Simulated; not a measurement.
# Al5InSb5As, Al2InSb2As, AlIn2SbAs2 and AlIn5SbAs5: gaps of superlattices, part 2 of 2

Wanted: a short ladder of methods on each member of a series (Al5InSb5As, Al2InSb2As, AlIn2SbAs2 and AlIn5SbAs5; superlattices).

PBEsol, HSE06 and G0W0, plane waves, PAW. Known limits of the many-body steps: not at the basis limit; mesh may overstate the screening; no spin-orbit coupling; coarse k mesh.

So far. Step 11 (AlIn2SbAs2, (InAs)4(AlSb)2 along [001]: G0W0): The gap on the mesh goes from 0.75 eV to 0.97 eV, a correction of +0.22 eV. Between the two edge states, bare exchange in place of the xc potential would open the gap by 4.30 eV, and correlation takes back 4.08 eV. Step 12 (AlIn2SbAs2, (InAs)4(AlSb)2 along [001]: HSE06): The gap stands +0.73 eV against PBEsol.

In doubt: masses and optical values from hybrid runs of this build are listed as unsure, which bears on the screening that GW takes from such a start.

### Step 13. AlIn5SbAs5, (InAs)5(AlSb)1 along [001]: PBEsol

This step: DFT, PBEsol, plane waves, PAW; PAW set soft_1.

File input.yaml:

```yaml
crystal:
  lattice:
    - [4.3225840653, 0.0, 0.0]
    - [0.0, 4.3018774353, 0.0]
    - [0.0, 0.0, 18.2596832654]
  atoms:
    - { symbol: In, position: [0.0, 0.0, 0.0435482665] }
    - { symbol: As, position: [0.5, 0.0, 0.1262641173] }
    - { symbol: In, position: [0.5, 0.5, 0.2099449839] }
    - { symbol: As, position: [0.0, 0.5, 0.2926396258] }
    - { symbol: In, position: [0.0, 0.0, 0.3761896901] }
    - { symbol: As, position: [0.5, 0.0, 0.4589594768] }
    - { symbol: In, position: [0.5, 0.5, 0.5424230122] }
    - { symbol: As, position: [0.0, 0.5, 0.6252152338] }
    - { symbol: In, position: [0.0, 0.0, 0.7086038688] }
    - { symbol: As, position: [0.5, 0.0, 0.7925150616] }
    - { symbol: Al, position: [0.5, 0.5, 0.8638929637] }
    - { symbol: Sb, position: [0.0, 0.5, 0.9473479859] }
kpoints:
  mp_grid: { grid: [6, 6, 2] }
  band_path:
    path:
      - [[0.0, 0.0, 0.0], [0.5, 0.0, 0.0], [0.5, 0.5, 0.0], [0.0, 0.5, 0.0], [0.0, 0.0, 0.0], [0.0, 0.0, 0.5], [0.5, 0.0, 0.5], [0.5, 0.5, 0.5], [0.0, 0.5, 0.5], [0.0, 0.0, 0.5]]
      - [[0.5, 0.0, 0.0], [0.5, 0.0, 0.5]]
      - [[0.0, 0.5, 0.0], [0.0, 0.5, 0.5]]
      - [[0.5, 0.5, 0.0], [0.5, 0.5, 0.5]]
    npoints: 10
hamiltonian:
  xc: pbesol
  pseudopotentials: { kind: paw, paw: { folder: soft_1 }, xc_functional: pbe }
scf:
  occupations: { method: fermi_dirac, width: 0.02 }
  n_extra_bands: 8
output:
  eigenvalues: true
  write_density: true
  write_potential: true
  elf: true
  volumetric_format: npy
```

Run with:

```sh
$ dft run input.yaml --threads 3 --pin off --max-ram 92160MiB --backend cuda --events-out ev --progress --plain --runs-dir out --devices 1 --max-vram 13GiB
```

Wall time 17 s (1 × NVIDIA H100 80GB HBM3 (shared by 6 runs) with 3 threads of AMD EPYC 7R13 (Zen 3), shared host); peak memory 1.3 GiB.

This step gave:

| Property | Result |
| --- | --- |
| gap | 0.003648 eV |
| valence top at | k = (0.050, 0.000, 0.000) |
| conduction bottom at | k = (0.000, 0.000, 0.050) |
| least direct gap | 0.03906 eV |

At this level the gap is all but closed.

The electronic bands at the labelled points (eV, zero at the top of the highest nominally filled band):

```csv
point,band 76,band 77,band 78,band 79,band 80,band 81,band 82,band 83
Γ,-0.69,-0.27,-0.14,-0.12,0.01,1.18,1.46,1.58
halfway,-0.83,-0.77,-0.65,-0.14,1.14,1.16,1.50,1.93
X,-1.13,-1.10,-1.10,-0.31,1.15,1.27,1.29,1.54
halfway,-1.80,-1.76,-1.73,-1.58,1.95,2.17,2.24,2.24
S,-2.42,-2.41,-2.32,-2.30,1.24,1.35,1.53,1.93
halfway,-1.79,-1.76,-1.72,-1.70,1.96,2.08,2.11,2.35
Y,-1.17,-1.14,-1.14,-0.93,1.07,1.22,1.26,1.61
halfway,-0.87,-0.83,-0.73,-0.35,1.04,1.25,1.61,1.87
Γ,-0.69,-0.27,-0.14,-0.12,0.01,1.18,1.46,1.58
halfway,-0.65,-0.56,-0.19,-0.04,0.37,1.16,1.40,1.64
Z,-0.44,-0.44,-0.33,-0.12,0.74,1.10,1.37,1.48
halfway,-0.85,-0.83,-0.56,-0.17,1.15,1.25,1.60,1.86
U,-1.10,-1.09,-1.05,-0.31,0.72,0.84,1.76,2.03
halfway,-1.95,-1.80,-1.71,-1.61,1.84,2.03,2.07,2.18
R,-2.56,-2.54,-2.46,-2.41,1.60,1.77,1.78,1.78
halfway,-1.93,-1.93,-1.72,-1.71,1.85,1.94,2.07,2.18
T,-1.14,-1.08,-1.05,-0.93,0.57,0.89,1.94,1.99
halfway,-0.86,-0.78,-0.56,-0.46,1.08,1.30,1.76,1.82
Z,-0.44,-0.44,-0.33,-0.12,0.74,1.10,1.37,1.48
jump to X,-1.13,-1.10,-1.10,-0.31,1.15,1.27,1.29,1.54
halfway,-1.13,-1.10,-1.10,-0.31,0.87,1.01,1.57,1.85
U,-1.10,-1.09,-1.05,-0.31,0.72,0.84,1.76,2.03
jump to Y,-1.17,-1.14,-1.14,-0.93,1.07,1.22,1.26,1.61
halfway,-1.17,-1.14,-1.14,-0.93,0.75,1.02,1.61,1.82
T,-1.14,-1.08,-1.05,-0.93,0.57,0.89,1.94,1.99
jump to S,-2.42,-2.41,-2.32,-2.30,1.24,1.35,1.53,1.93
```

The cell holds 12 atoms: 5 In, 5 As, 1 Al and 1 Sb. Its edges and angles: a = 4.323 Å, b = 4.302 Å, c = 18.260 Å, α = 90.0°, β = 90.0°, γ = 90.0°. It derives from InAs. Regions: InAs, 10 atoms (5 In and 5 As); AlSb, 2 atoms (1 Al and 1 Sb). The structure's axis is c.

The structure was relaxed with PBEsol.

### Step 14. AlIn5SbAs5, (InAs)5(AlSb)1 along [001]: G0W0

This step: G0W0 on HSE06, plane waves, PAW; PAW set soft_1.

File input.yaml:

```yaml
crystal:
  lattice:
    - [4.3225840653, 0.0, 0.0]
    - [0.0, 4.3018774353, 0.0]
    - [0.0, 0.0, 18.2596832654]
  atoms:
    - { symbol: In, position: [0.0, 0.0, 0.0435482665] }
    - { symbol: As, position: [0.5, 0.0, 0.1262641173] }
    - { symbol: In, position: [0.5, 0.5, 0.2099449839] }
    - { symbol: As, position: [0.0, 0.5, 0.2926396258] }
    - { symbol: In, position: [0.0, 0.0, 0.3761896901] }
    - { symbol: As, position: [0.5, 0.0, 0.4589594768] }
    - { symbol: In, position: [0.5, 0.5, 0.5424230122] }
    - { symbol: As, position: [0.0, 0.5, 0.6252152338] }
    - { symbol: In, position: [0.0, 0.0, 0.7086038688] }
    - { symbol: As, position: [0.5, 0.0, 0.7925150616] }
    - { symbol: Al, position: [0.5, 0.5, 0.8638929637] }
    - { symbol: Sb, position: [0.0, 0.5, 0.9473479859] }
kpoints:
  mp_grid: { grid: [4, 4, 2] }
hamiltonian:
  xc: hse06
  pseudopotentials: { kind: paw, paw: { folder: soft_1 } }
scf:
  occupations: { method: fixed }
gw:
  n_empty_bands: 829
  ecut_chi: 105
  qp_bands: [v4, c4]
  qp_kpoints: band_edges
  screening: { model: contour_deformation }
```

Run time: 6.2 min. Hardware: 1 × NVIDIA H100 80GB HBM3 (shared by 6 runs) with 3 threads; peak memory 6.2 GiB; 9.3 min of CPU time.

Numbers from this step:

* bands summed: 908
* RPA ε∞ on this mesh (eigenvalues): 20.37, 24.15, 35.78
* plane waves in the screening matrix: 815
* G0W0 gap on the mesh: 0.6745 eV
* k of the valence top: 0, 0, 0
* k of the conduction bottom: 0, 0, 0
* starting gap on the mesh: 0.5138 eV
* least direct G0W0 gap on the computed points: 0.6745 eV

The gap on the mesh goes from 0.51 eV to 0.67 eV, a correction of +0.16 eV. Between the two edge states, bare exchange in place of the xc potential would open the gap by 4.29 eV, and correlation takes back 4.13 eV.

### Step 15. AlIn5SbAs5, (InAs)5(AlSb)1 along [001]: HSE06

This step: DFT, HSE06, plane waves, PAW; PAW set soft_1.

input.yaml, as its differences from that of step 14:

```diff
@@ -24,8 +24,5 @@
 scf:
-  occupations: { method: fixed }
-gw:
-  n_empty_bands: 829
-  ecut_chi: 105
-  qp_bands: [v4, c4]
-  qp_kpoints: band_edges
-  screening: { model: contour_deformation }
+  occupations: { method: fermi_dirac, width: 0.03 }
+  n_extra_bands: 8
+output:
+  eigenvalues: true
```

Wall time 41 s (1 × NVIDIA H100 80GB HBM3 (shared by 6 runs) with 3 threads); peak memory 2.2 GiB; 44 s of CPU time.

This step gave:

```yaml
gap: 0.5138 eV
valence_top_at: k = Γ
conduction_bottom_at: k = Γ
least_direct_gap: 0.5138 eV
```

The gap stands +0.51 eV against PBEsol.

### Step 16. The series together

Gaps in eV; G0W0 is the gap on the mesh, lowered by the amount that the mesh misses the start's edges, a rough step that assumes the same correction there; * marks bindings not settled in the k mesh.

| member | atoms | space group | PBEsol | HSE06 | spin-orbit change | G0W0 | exciton binding | GW time |
| --- | --- | --- | --- | --- | --- | --- | --- | --- |
| Al5InSb5As, (InAs)1(AlSb)5 along [001] | 12 | Pmm2 | 0.82 | 1.50 | −0.16 | 1.44 | - | 5.4 min |
| Al2InSb2As, (InAs)2(AlSb)4 along [001] | 12 | Pmm2 | 0.57 | 1.31 | −0.14 | 1.17 | - | 4.7 min |
| AlIn2SbAs2, (InAs)4(AlSb)2 along [001] | 12 | Pmm2 | 0.02 | 0.75 | - | 0.97 | - | 7.3 min |
| AlIn5SbAs5, (InAs)5(AlSb)1 along [001] | 12 | Pmm2 | 0.00 | 0.51 | - | 0.67 | - | 6.2 min |

Where the band-edge states of (InAs)1(AlSb)5 along [001] lie (the cut between layers is rough, so equal layers can differ by a few per cent):

Share of the window's density in each layer, cut midway between layers. Edge layer shares, by row:

| states | window from the valence top (eV) | InAs | AlSb |
| --- | --- | --- | --- |
| valence edge | -0.08 to 0 | 0.169 | 0.831 |
| conduction edge | 0.77 to 0.9 | 0.376 | 0.624 |

Where the band-edge states of (InAs)2(AlSb)4 along [001] lie (the cut between layers is rough, so equal layers can differ by a few per cent):

Share of the window's density in each layer, cut midway between layers. Edge layer shares, by row:

```csv
states,window from the valence top (eV),InAs,AlSb
valence edge,-0.08 to 0,0.264,0.736
conduction edge,0.52 to 0.65,0.486,0.514
```

### Step 17. What came out

```yaml
al5insb5as_inas_1_alsb_5_along_001: PBEsol 0.82, HSE06 1.50, G0W0 1.44 eV
al2insb2as_inas_2_alsb_4_along_001: PBEsol 0.57, HSE06 1.31, G0W0 1.17 eV
alin2sbas2_inas_4_alsb_2_along_001: PBEsol 0.02, HSE06 0.75, G0W0 0.97 eV
alin5sbas5_inas_5_alsb_1_along_001: PBEsol 0.00, HSE06 0.51, G0W0 0.67 eV
```

**Reading.** G0W0 starts from PBEsol for Al5InSb5As, (InAs)1(AlSb)5 along [001], PBEsol for Al2InSb2As, (InAs)2(AlSb)4 along [001], HSE06 for AlIn2SbAs2, (InAs)4(AlSb)2 along [001] and HSE06 for AlIn5SbAs5, (InAs)5(AlSb)1 along [001], so its column mixes starts. The structures are generated and relaxed with symmetry kept; the mixed members are model cells. Bands and cutoff are finite, so the gap is not at the basis limit. The miss can reach some tenths of an eV and take either sign; the mesh is an error of its own. For (InAs)1(AlSb)5 along [001]: the 4×4×2 mesh is coarse for this cell (its supercell is 17 Å along the shortest edge). The RPA ε∞ on it, from the PBEsol start, is 13.81, 17.96 and 18.57; such meshes misread the long-range screening, most where the gap is narrow. The many-body steps are scalar-relativistic: spin-orbit coupling is not in them. For (InAs)2(AlSb)4 along [001]: the 4×4×2 mesh is coarse for this cell (its supercell is 17 Å along the shortest edge). The RPA ε∞ on it, from the PBEsol start, is 18.37, 23.86 and 28.92; such meshes misread the long-range screening, most where the gap is narrow. For (InAs)4(AlSb)2 along [001]: the 4×4×2 mesh is coarse for this cell (its supercell is 17 Å along the shortest edge). The RPA ε∞ on it, from the HSE06 start, is 12.94, 15.32 and 18.06; such meshes misread the long-range screening, most where the gap is narrow. For (InAs)5(AlSb)1 along [001]: the 4×4×2 mesh is coarse for this cell (its supercell is 17 Å along the shortest edge). The RPA ε∞ on it, from the HSE06 start, is 20.37, 24.15 and 35.78; such meshes misread the long-range screening, most where the gap is narrow. For (InAs)5(AlSb)1 along [001]: the RPA ε∞ on this mesh reaches over 25; with a narrow direct gap a coarse mesh can overstate it, and the correction is then too small.

[Paths, hosts, dates, memory and timing lines, banners, echoed tables and standing remarks are left out of the program output.]

[Logs are printed without paths, hosts, clocks, repeated set-up lines and the standing remarks that a program may print on its own settings, such as how far it seeks lower states.]

[Runs of the session that timed out or met a known fault of the program may be left out.]

[Cells called generated may have been cut or substituted from an entry of the Crystallography Open Database or the Materials Project.]

[Hosts, paths, dates, database ids (printed as entryN), source tags and the programs' standing remarks are cut or masked in the printed files.]
